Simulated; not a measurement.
**B on Cu(100): change of the work function**

Wanted: Δφ(θ) for B/Cu(100), starting from the top site.

Method: plane-wave DFT, PBE-D3(BJ), built-in PAW, in the first sound run; inputs show where later runs differ.

Most raw output is cut from this account.

### Step 1. The structure

The cell holds 4 atoms: 4 Cu. Cell: a = 2.553 Å, b = 2.553 Å, c = 23.415 Å, α = 90.0°, β = 90.0°, γ = 90.0°. Vacuum lies along c.

### Step 2. The clean slab

The bare slab comes first, as the zero from which every change is counted. The two lowest layers are held at bulk places and the upper ones relax. The dipole correction removes the false field that a one-sided slab makes across the periodic vacuum, so each face gets a flat vacuum level of its own.

File input.yaml:

```yaml
crystal:
  lattice:
    - [2.5526554801, 0.0, 0.0]
    - [0.0, 2.5526554801, 0.0]
    - [0.0, 0.0, 23.415]
  atoms:
    - { symbol: Cu, position: [0.5, 0.5, 0.3843689942] }
    - { symbol: Cu, position: [0.0, 0.0, 0.4614563314] }
    - { symbol: Cu, position: [0.5, 0.5, 0.5385436686] }
    - { symbol: Cu, position: [0.0, 0.0, 0.6156310058] }
kpoints:
  mp_grid: { grid: [12, 12, 1] }
hamiltonian:
  xc: pbe
  dispersion: d3bj
scf:
  occupations: { method: fermi_dirac, width: 0.1 }
  convergence: { dr2_threshold: 1.0e-08 }
efield:
  axis: 3
  dipole_correction: true
  ramp_position: 0.97
  ramp_width: 0.06
relax:
  f_tol: 0.02
  max_steps: 60
  constraints: [{ sites: [0, 1] }]
output:
  write_potential: true
  write_density: true
  volumetric_format: npy
```

Run with:

```sh
$ dft run input.yaml --threads 4 --pin off --max-ram 12288MiB --backend cpu --events-out ev --progress --plain --runs-dir out
```

The job ended after 19 s (4 threads of Arm Neoverse V2, shared host; peak memory 0.5 GiB).

The steps of the relaxation:

```csv
step,energy less that of the first step (eV),largest force component (eV/Å)
1,0.0000,0.2534
2,-0.0060,0.1592
3,-0.0096,0.0090
```

The run keeps the 8 symmetry operations that it works with, so distortions that break them were not tested.

The atoms that moved most (Å):

```csv
atom,dx,dy,dz,length
Cu4,0.000,0.000,-0.089,0.089
Cu3,0.000,0.000,-0.024,0.024
```

Final coordinates:

```xyz
4
Lattice="2.5527 0.0000 0.0000 0.0000 2.5527 0.0000 0.0000 0.0000 23.4150" Properties=species:S:1:pos:R:3
Cu    1.2763    1.2763    9.0000
Cu    0.0000    0.0000   10.8050
Cu    1.2763    1.2763   12.5863
Cu    0.0000    0.0000   14.3263
```

This step gave:

| Quantity | Value |
| --- | --- |
| energy at zero smearing | -26501.1015 eV |
| work function, upper face | 4.559 eV |
| work function, lower face | 4.584 eV |
| dipole along the normal | 8.85e-4 e·Å |
| step between the vacuum levels | -0.02461 eV |

Running mean over 1.805 Å of the planar mean; the ramp of the sawtooth is left out. Electron's electrostatic potential energy less the Fermi level against z:

| z (Å) | electron's electrostatic potential energy less the Fermi level (eV) |
| --- | --- |
| 3.0 | 4.58 |
| 3.5 | 4.58 |
| 4.0 | 4.58 |
| 4.5 | 4.58 |
| 5.0 | 4.58 |
| 5.5 | 4.57 |
| 6.0 | 4.55 |
| 6.5 | 4.45 |
| 7.0 | 4.10 |
| 7.5 | 2.70 |
| 8.0 | -1.44 |
| 8.5 | -6.19 |
| 9.0 | -8.30 |
| 9.5 | -8.64 |
| 10.0 | -8.73 |
| 10.5 | -8.82 |
| 11.0 | -8.92 |
| 11.5 | -9.06 |
| 12.0 | -9.06 |
| 12.5 | -8.98 |
| 13.0 | -9.24 |
| 13.5 | -9.36 |
| 14.0 | -8.96 |
| 14.5 | -8.00 |
| 15.0 | -4.72 |
| 15.5 | 0.254 |
| 16.0 | 3.42 |
| 16.5 | 4.25 |
| 17.0 | 4.47 |
| 17.5 | 4.53 |
| 18.0 | 4.55 |
| 18.5 | 4.56 |
| 19.0 | 4.56 |
| 19.5 | 4.56 |
| 20.0 | 4.56 |

The relaxation took 3 steps and lowered the energy by 0.0096 eV; the largest force on the free atoms ends at 0.0090 eV/Å.

The work function of the upper face is 4.56 eV.

### Step 3. Adsorbate added, k-mesh 6×6×1, coverage 0.25 ML

System of this step: Cu16B (B/Cu(100)). The cell holds 17 atoms: 16 Cu and 1 B. Cell: a = 5.105 Å, b = 5.105 Å, c = 25.486 Å, α = 90.0°, β = 90.0°, γ = 90.0°. Vacuum lies along c.

The clean slab as it ended is repeated in the plane and the adsorbate is set on one face; the cell's size fixes the coverage, and the k-mesh shrinks with it to keep the sampling density about even. Adsorbate and upper layers relax, since the dipole depends on the height.

File input.yaml:

```yaml
crystal:
  lattice:
    - [5.1053109602, 0.0, 0.0]
    - [0.0, 5.1053109602, 0.0]
    - [0.0, 0.0, 25.4862627241]
  atoms:
    - { symbol: Cu, position: [0.25, 0.25, 0.3531314143] }
    - { symbol: Cu, position: [0.0, 0.0, 0.4239538813] }
    - { symbol: Cu, position: [0.25, 0.25, 0.4938457044] }
    - { symbol: Cu, position: [0.0, 0.0, 0.5621170463] }
    - { symbol: Cu, position: [0.25, 0.75, 0.3531314143] }
    - { symbol: Cu, position: [0.0, 0.5, 0.4239538813] }
    - { symbol: Cu, position: [0.25, 0.75, 0.4938457044] }
    - { symbol: Cu, position: [0.0, 0.5, 0.5621170463] }
    - { symbol: Cu, position: [0.75, 0.25, 0.3531314143] }
    - { symbol: Cu, position: [0.5, 0.0, 0.4239538813] }
    - { symbol: Cu, position: [0.75, 0.25, 0.4938457044] }
    - { symbol: Cu, position: [0.5, 0.0, 0.5621170463] }
    - { symbol: Cu, position: [0.75, 0.75, 0.3531314143] }
    - { symbol: Cu, position: [0.5, 0.5, 0.4239538813] }
    - { symbol: Cu, position: [0.75, 0.75, 0.4938457044] }
    - { symbol: Cu, position: [0.5, 0.5, 0.5621170463] }
    - { symbol: B, position: [0.0, 0.0, 0.6468685857] }
kpoints:
  mp_grid: { grid: [6, 6, 1] }
hamiltonian:
  xc: pbe
  dispersion: d3bj
scf:
  occupations: { method: fermi_dirac, width: 0.1 }
  convergence: { dr2_threshold: 1.0e-08 }
efield:
  axis: 3
  dipole_correction: true
  ramp_position: 0.97
  ramp_width: 0.06
relax:
  f_tol: 0.02
  max_steps: 60
  constraints: [{ sites: [0, 1, 4, 5, 8, 9, 12, 13] }]
output:
  bader: true
  dos: { projected: true, e_range: [-8, 4] }
  write_potential: true
  write_density: true
  volumetric_format: npy
  elf: true
```

The job ended after 6.2 min (4 threads; peak memory 3.1 GiB; 25 min of CPU time).

Relaxation path:

```
step  energy less that of the first step (eV)  largest force component (eV/Å)
   1                                   0.0000                          2.0433
   2                                  -0.3466                          1.5305
   3                                  -0.5000                          0.9975
   4                                  -0.5359                          0.2569
   5                                  -0.5506                          0.0811
   6                                  -0.5510                          0.0272
   7                                  -0.5513                          0.0020
```

The run keeps the 8 symmetry operations that it works with, so distortions that break them were not tested.

The atoms that moved most (Å):

```
atom      dx      dy      dz  length
 B17   0.000   0.000  -0.490   0.490
 Cu4   0.000   0.000  -0.147   0.147
Cu12   0.000   0.000   0.103   0.103
 Cu8   0.000   0.000   0.103   0.103
 Cu3   0.016   0.016  -0.009   0.025
Cu11  -0.016   0.016  -0.009   0.025
 Cu7   0.016  -0.016  -0.009   0.025
Cu15  -0.016  -0.016  -0.009   0.025
```

Final coordinates:

```xyz
17
Lattice="5.1053 0.0000 0.0000 0.0000 5.1053 0.0000 0.0000 0.0000 25.4863" Properties=species:S:1:pos:R:3
Cu    1.2763    1.2763    9.0000
Cu    0.0000    0.0000   10.8050
Cu    1.2928    1.2928   12.5768
Cu    0.0000    0.0000   14.1794
Cu    1.2763    3.8290    9.0000
Cu    0.0000    2.5527   10.8050
Cu    1.2928    3.8125   12.5768
Cu    0.0000    2.5527   14.4290
Cu    3.8290    1.2763    9.0000
Cu    2.5527    0.0000   10.8050
Cu    3.8125    1.2928   12.5768
Cu    2.5527    0.0000   14.4290
Cu    3.8290    3.8290    9.0000
Cu    2.5527    2.5527   10.8050
Cu    3.8125    3.8125   12.5768
Cu    2.5527    2.5527   14.3388
B     0.0000    0.0000   15.9964
```

This step gave:

```yaml
energy_at_zero_smearing: -106157.2857 eV
work_function_upper_face: 5.086 eV
work_function_lower_face: 4.482 eV
dipole_along_the_normal: -0.08704 e·Å
step_between_the_vacuum_levels: 0.6043 eV
```

Running mean over 1.805 Å of the planar mean; the ramp of the sawtooth is left out. The electron's electrostatic potential energy less the Fermi level by z:

z (Å), electron's electrostatic potential energy less the Fermi level (eV) and a bar from the least value:
```
      3.0       4.48 #############################
      3.5       4.48 #############################
      4.0       4.48 #############################
      4.5       4.48 #############################
      5.0       4.48 #############################
      5.5       4.47 #############################
      6.0       4.45 #############################
      6.5       4.36 ############################
      7.0       4.02 ############################
      7.5       2.66 #########################
      8.0      -1.48 ################
      8.5      -6.22 ######
      9.0      -8.30 ##
      9.5      -8.64 #
     10.0      -8.74 #
     10.5      -8.83 #
     11.0      -8.96 
     11.5      -9.14 
     12.0      -9.12 
     12.5      -8.99 
     13.0      -9.16 
     13.5      -9.15 
     14.0      -8.83 #
     14.5      -8.12 ##
     15.0      -5.65 #######
     15.5      -1.56 ################
     16.0       1.49 ######################
     16.5       2.69 #########################
     17.0       3.88 ###########################
     17.5       4.72 #############################
     18.0       4.99 ##############################
     18.5       5.06 ##############################
     19.0       5.08 ##############################
     19.5       5.08 ##############################
     20.0       5.09 ##############################
     20.5       5.09 ##############################
     21.0       5.09 ##############################
     21.5       5.09 ##############################
     22.0       5.09 ##############################
     22.5       5.09 ##############################
```

The density of states has structure finer than the step of the table below, so its rows give means over 0.5 eV, whole bins alone (the curve runs from -8 to 1.98 eV). Peaks (eV: height): -3.40: 98.2, -2.83: 117, -2.74: 87.0, -2.32: 81.9, -2.23: 80.6, -1.71: 102, -1.53: 122.

Density of states against energy, zero at the Fermi level; means over each step:

```csv
energy (eV),density of states (states/eV a cell)
-7.5,2.79
-7.0,2.11
-6.5,3.60
-6.0,3.17
-5.5,4.89
-5.0,10.7
-4.5,22.3
-4.0,34.3
-3.5,34.7
-3.0,55.4
-2.5,50.5
-2.0,66.6
-1.5,53.4
-1.0,8.04
-0.5,5.83
0.0,6.95
0.5,6.13
1.0,4.99
1.5,5.95
```

Projected DOS per atom over height of the atomic layer and energy from the Fermi level. Layers: Cu4 Cu4 Cu4 Cu4 B from below.

Ten even steps from '_' (0.02 states/eV) to '@' (5.79 states/eV), each cell a mean:
```
________..
________::
________..
________::
________..
________..
________..
++------__
@@++++%%__
%%++==**__
++++**==__
--==++--__
::----::__
..++==--__
__::::::__
__......__
__________
__________
__________
__________
________..
__________
```
Columns: height of the atomic layer (Å) from 9 to 16.0; rows upwards: energy from the Fermi level (eV) from -7.96 to 1.95.

Electrostatic potential energy in the ca plane at fractional y = 0.000, with atoms of Cu and B within 0.2 Å of it. With pseudopotentials it is smooth inside the atoms' cores, unlike the true potential.

Values in eV, 8 rows by 16 columns, each cell a mean:
```
  6   5   1 -38 -16   3 -22 -35 -22 -17   6   7   7   6   6   6
  5   3   2  -3   1   2   0  -2   2   3   6   7   6   6   6   6
  6   3   2 -11  -2   2   0 -12   3   6   6   7   6   6   6   6
  6   5   0 -45 -21   4 -13 -48  -4   6   6   6   6   6   6   6
  6   5   1 -38 -16   4  -9 -41  -2   6   6   6   6   6   6   6
  5   3   2  -3   1   2   2  -3   4   5   6   7   6   6   6   6
  6   3   2 -11  -2   2  -5 -10  -2  -1   6   7   6   6   6   6
  6   5   0 -45 -21   3 -28 -42 -30 -24   6   7   7   6   6   6
```
Columns run along c (16.0 Å, from fractional 0.28 to 0.91 of the cell; values clipped at the 3rd and 97th percentile), rows up along a (5.1 Å). Atoms in or near the plane, at fractional coordinates: Cu at (0.42, 0.00), Cu at (0.56, 0.00), Cu at (0.42, 0.50), Cu at (0.57, 0.50), B at (0.63, 0.00).

ELF in the ca plane at fractional y = 0.000, with atoms of Cu and B within 0.2 Å of it. It is the smooth field of the valence electrons, not physical close to the nuclei.

Values, 8 rows by 16 columns, each cell a mean:
```
0.15 0.26 0.23 0.38 0.23 0.25 0.25 0.36 0.55 0.80 0.89 0.38 0.02 0.00 0.00 0.00
0.17 0.25 0.26 0.20 0.25 0.25 0.26 0.22 0.54 0.77 0.64 0.18 0.01 0.00 0.00 0.00
0.16 0.25 0.25 0.19 0.23 0.24 0.23 0.19 0.17 0.21 0.14 0.02 0.00 0.00 0.00 0.00
0.13 0.25 0.22 0.51 0.26 0.23 0.21 0.56 0.14 0.04 0.01 0.00 0.00 0.00 0.00 0.00
0.14 0.25 0.23 0.38 0.23 0.23 0.20 0.40 0.13 0.05 0.02 0.00 0.00 0.00 0.00 0.00
0.16 0.25 0.26 0.20 0.25 0.24 0.26 0.20 0.25 0.38 0.27 0.05 0.00 0.00 0.00 0.00
0.16 0.25 0.26 0.19 0.22 0.26 0.23 0.22 0.62 0.85 0.76 0.25 0.01 0.00 0.00 0.00
0.15 0.26 0.22 0.51 0.26 0.24 0.29 0.47 0.48 0.73 0.91 0.41 0.03 0.00 0.00 0.00
```
Columns run along c (16.0 Å, from fractional 0.28 to 0.91 of the cell), rows up along a (5.1 Å). Atoms in or near the plane, at fractional coordinates: Cu at (0.42, 0.00), Cu at (0.56, 0.00), Cu at (0.42, 0.50), Cu at (0.57, 0.50), B at (0.63, 0.00).

Valence density in the ca plane at fractional y = 0.000, with atoms of Cu and B within 0.2 Å of it. It is the smooth field of the valence electrons, not physical close to the nuclei.

Values in e/Å³, 8 rows by 16 columns, each cell a mean:
```
 0  0  0 11  2  0  4 10  1  0  0  0  0  0  0  0
 0  0  0  0  0  0  0  0  0  0  0  0  0  0  0  0
 0  0  0  1  0  0  0  1  0  0  0  0  0  0  0  0
 0  0  0 22  4  0  2 24  0  0  0  0  0  0  0  0
 0  0  0 11  2  0  1 13  0  0  0  0  0  0  0  0
 0  0  0  0  0  0  0  0  0  0  0  0  0  0  0  0
 0  0  0  1  0  0  1  1  0  0  0  0  0  0  0  0
 0  0  0 22  4  0  7 19  1  0  0  0  0  0  0  0
```
Columns run along c (16.0 Å, from fractional 0.28 to 0.91 of the cell), rows up along a (5.1 Å). Atoms in or near the plane, at fractional coordinates: Cu at (0.42, 0.00), Cu at (0.56, 0.00), Cu at (0.42, 0.50), Cu at (0.57, 0.50), B at (0.63, 0.00).

The relaxation took 7 steps and lowered the energy by 0.55 eV; the largest force on the free atoms ends at 0.0020 eV/Å.

By hand: a sheet of dipoles makes a step −p/(ε₀A) in the electron's potential. With e/ε₀ = 180.95 V·Å, p = -0.08704 e·Å and A = 26.06 Å², that is −180.95 × (-0.08704) / 26.06 = +0.604 eV, and the two vacuum levels of the run differ by +0.604 eV.

The covered face has 5.09 eV, +0.53 eV against the clean one; the bare back face has moved by -0.10 eV, a measure of how thin the slab is.

### Step 4. The covered slab, k-mesh 6×6×1, coverage 0.5 ML

System of this step: Cu8B (B/Cu(100)). The cell holds 18 atoms: 16 Cu and 2 B. Its edges and angles: a = 5.105 Å, b = 5.105 Å, c = 25.486 Å, α = 90.0°, β = 90.0°, γ = 90.0°. Vacuum lies along c.

Another coverage, to see how the dipoles act on each other as their distance changes.

input.yaml, as its differences from that of step 3:

```diff
@@ -23,2 +23,3 @@
     - { symbol: B, position: [0.0, 0.0, 0.6468685857] }
+    - { symbol: B, position: [0.5, 0.5, 0.6468685857] }
 kpoints:
@@ -46,2 +47 @@
   volumetric_format: npy
-  elf: true
```

The job ended after 5.9 min (4 threads; peak memory 3.1 GiB).

The steps of the relaxation:

```
step  energy less that of the first step (eV)  largest force component (eV/Å)
   1                                   0.0000                          1.7821
   2                                  -0.5717                          1.2437
   3                                  -0.7682                          1.1055
   4                                  -0.8449                          0.2066
   5                                  -0.8519                          0.2319
   6                                  -0.8587                          0.0034
```

Forces are held to the 16 operations that the run works with; a distortion that breaks them can't arise in this run.

The atoms that moved most (Å):

```
atom     dx     dy      dz  length
 B18  0.000  0.000  -0.400   0.400
 B17  0.000  0.000  -0.400   0.400
 Cu8  0.000  0.000   0.207   0.207
Cu12  0.000  0.000   0.207   0.207
Cu16  0.000  0.000  -0.084   0.084
 Cu4  0.000  0.000  -0.084   0.084
Cu11  0.000  0.000  -0.008   0.008
Cu15  0.000  0.000  -0.008   0.008
```

The relaxed structure:

```
Cu B
1.0
     5.10531    0.00000    0.00000
     0.00000    5.10531    0.00000
     0.00000    0.00000   25.48626
Cu B
16 2
Direct
  0.25000 0.25000 0.35313
  0.00000 0.00000 0.42395
  0.25000 0.25000 0.49351
  0.00000 0.00000 0.55881
  0.25000 0.75000 0.35313
  0.00000 0.50000 0.42395
  0.25000 0.75000 0.49351
  0.00000 0.50000 0.57022
  0.75000 0.25000 0.35313
  0.50000 0.00000 0.42395
  0.75000 0.25000 0.49351
  0.50000 0.00000 0.57022
  0.75000 0.75000 0.35313
  0.50000 0.50000 0.42395
  0.75000 0.75000 0.49351
  0.50000 0.50000 0.55881
  0.00000 0.00000 0.63117
  0.50000 0.50000 0.63117
```

Numbers from this step:

- energy at zero smearing: -106310.1833 eV
- work function, upper face: 5.334 eV
- work function, lower face: 4.532 eV
- dipole along the normal: -0.1156 e·Å
- step between the vacuum levels: 0.8028 eV

The density of states has structure finer than the step of the table below, so its rows give means over 0.5 eV, whole bins alone (the curve runs from -8 to 1.98 eV). Peaks (eV: height): -2.89: 137, -2.80: 152, -2.38: 84.6, -2.32: 77.8, -2.20: 75.4, -1.92: 88.2, -1.77: 90.5.

Table of density of states by energy, zero at the Fermi level; means over each step:

energy (eV), density of states (states/eV a cell) and a bar:
```
     -7.5          4 
     -7.0          3 
     -6.5          4 
     -6.0          3 
     -5.5          6 #
     -5.0         11 ###
     -4.5         26 ##########
     -4.0         39 ################
     -3.5         29 ############
     -3.0         55 ########################
     -2.5         48 ####################
     -2.0         69 ##############################
     -1.5         43 ##################
     -1.0          9 ###
     -0.5          6 #
      0.0          8 ##
      0.5          6 #
      1.0          8 ##
      1.5          7 ##
```

Projected DOS per atom over height of the atomic layer and energy from the Fermi level. Layers: Cu4 Cu4 Cu4 Cu4 B2 from below.

Ten even steps from '0' (0.05 states/eV) to '9' (5.70 states/eV), each cell a mean:
```
00001
00002
00002
00001
00001
00001
00001
63210
96670
84450
56751
34520
24230
14350
01230
01110
00000
00000
00000
00001
00000
00000
```
Columns: height of the atomic layer (Å) from 9 to 16.1; rows upwards: energy from the Fermi level (eV) from -7.96 to 1.95.

The relaxation took 6 steps and lowered the energy by 0.86 eV; the largest force on the free atoms ends at 0.0034 eV/Å.

The covered face has 5.33 eV, +0.78 eV against the clean one; the bare back face has moved by -0.05 eV, a measure of how thin the slab is.

### Step 5. The covered slab, k-mesh 12×12×1, coverage 1 ML

System of this step: Cu4B (B/Cu(100)). The cell holds 5 atoms: 4 Cu and 1 B. Its edges and angles: a = 2.553 Å, b = 2.553 Å, c = 25.486 Å, α = 90.0°, β = 90.0°, γ = 90.0°. Vacuum lies along c.

input.yaml, the sections that differ from step 4:

```yaml
crystal:
  lattice:
    - [2.5526554801, 0.0, 0.0]
    - [0.0, 2.5526554801, 0.0]
    - [0.0, 0.0, 25.4862627241]
  atoms:
    - { symbol: Cu, position: [0.5, 0.5, 0.3531314143] }
    - { symbol: Cu, position: [0.0, 0.0, 0.4239538813] }
    - { symbol: Cu, position: [0.5, 0.5, 0.4938457044] }
    - { symbol: Cu, position: [0.0, 0.0, 0.5621170463] }
    - { symbol: B, position: [0.0, 0.0, 0.6468685857] }
kpoints:
  mp_grid: { grid: [12, 12, 1] }
relax:
  f_tol: 0.02
  max_steps: 60
  constraints: [{ sites: [0, 1] }]
output:
  bader: true
  write_potential: true
  write_density: true
  volumetric_format: npy
# hamiltonian, scf, efield: as in step 4
```

Run time: 44 s. Hardware: 4 threads; peak memory 0.52 GiB.

Step by step:

| step | energy less that of the first step (eV) | largest force component (eV/Å) |
| --- | --- | --- |
| 1 | 0.0000 | 1.0549 |
| 2 | -0.0635 | 0.7666 |
| 3 | -0.0932 | 0.5028 |
| 4 | -0.1053 | 0.1522 |
| 5 | -0.1074 | 0.0132 |

Forces are held to the 8 operations that the run works with; a distortion that breaks them can't arise in this run.

The atoms that moved most (Å):

```
atom     dx     dy      dz  length
  B5  0.000  0.000  -0.149   0.149
 Cu4  0.000  0.000   0.051   0.051
 Cu3  0.000  0.000  -0.013   0.013
```

The relaxation took 5 steps and lowered the energy by 0.11 eV; the largest force on the free atoms ends at 0.013 eV/Å.

The covered face has 5.72 eV, +1.16 eV against the clean one; the bare back face has moved by +0.01 eV, a measure of how thin the slab is.

### Step 6. Work function against coverage

This step: plane-wave DFT, PBE-D3(BJ), built-in PAW; work function against coverage.

The runs are now put side by side.

This step gave:

- work function of the clean face: 4.559 eV
- largest change of the work function: 1.161 eV

The work function of the covered face by coverage:

| coverage (adsorbates/nm²) | work function of the covered face (eV) |
| --- | --- |
| 0.00 | 4.56 |
| 3.84 | 5.09 |
| 7.67 | 5.33 |
| 15.35 | 5.72 |

The dipole per adsorbate comes from the change of the cell's dipole. Coverage, by row:

| coverage (1/nm²) | coverage (ML) | work function (eV) | change (eV) | dipole per adsorbate, positive end outwards (debye) | mean height of the added atoms over the highest substrate atom (Å) |
| --- | --- | --- | --- | --- | --- |
| 3.837 | 0.25 | 5.086 | 0.5273 | -0.435 | 1.567 |
| 7.673 | 0.5 | 5.334 | 0.7752 | -0.286 | 1.553 |
| 15.35 | 1 | 5.721 | 1.161 | -0.2 | 1.96 |

[end of part 1 of 2]

[Logs are printed without paths, hosts, clocks, repeated set-up lines and the standing remarks that a program may print on its own settings, such as how far it seeks lower states.]

[Hosts, paths, dates, database ids (printed as entryN), source tags and the programs' standing remarks are cut or masked in the printed files.]

[Maps of the electrostatic potential energy from the program leave out the sawtooth potential of an applied field or a dipole correction, so their vacuum need not be flat; planar profiles and work functions include it.]

[The density of states shown here was stored with 400 of the rows of the run's finer table, so its peaks can read low, often by over a quarter, or be missed, and its means over a window can be off by a tenth or more.]
